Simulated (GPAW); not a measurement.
Records of electronic-structure calculations.

**Na/Ir(110): work function by functional and basis**

The cell holds 6 atoms: 5 Ir and 1 Na. Its edges and angles: a = 3.840 Å, b = 2.715 Å, c = 23.635 Å, α = 90.0°, β = 90.0°, γ = 90.0°. Vacuum lies along c.

| Item | Value |
| --- | --- |
| method | GPAW, PAW setups; slab in vacuum (and 2 further levels or steps) |
| program | GPAW 26.7.0 |
| settings of one run | mode pw, cutoff 400 eV, PBE, k mesh (8, 12), fermi-dirac smearing, smearing width 0.1 eV, nbands 160, dipole on, probe 5.8 Å |
| cost | 9 runs, 2.5 h in all on 1 thread of Arm Neoverse V2, shared host (the runs of this entry) |
| notes | The in-plane lattice was kept as typed, which isn’t the functional’s own and leaves some strain; spin-orbit coupling and temperature are left out. |
| work function, upper and lower face | 2.465 and 5.094 eV |
| dipole along the normal | 0.152 e Å |

With plane waves and PBE the work function is 2.46 eV on the upper face and 5.09 eV on the lower. The two faces differ by 2.6 eV, the step that the slab's dipole makes (e p/(ε0 A) gives 2.6 eV), so the dipole layer is needed.

[Hosts, paths, dates, database ids (printed as entryN), source tags and the programs' standing remarks are cut or masked in the printed files.]
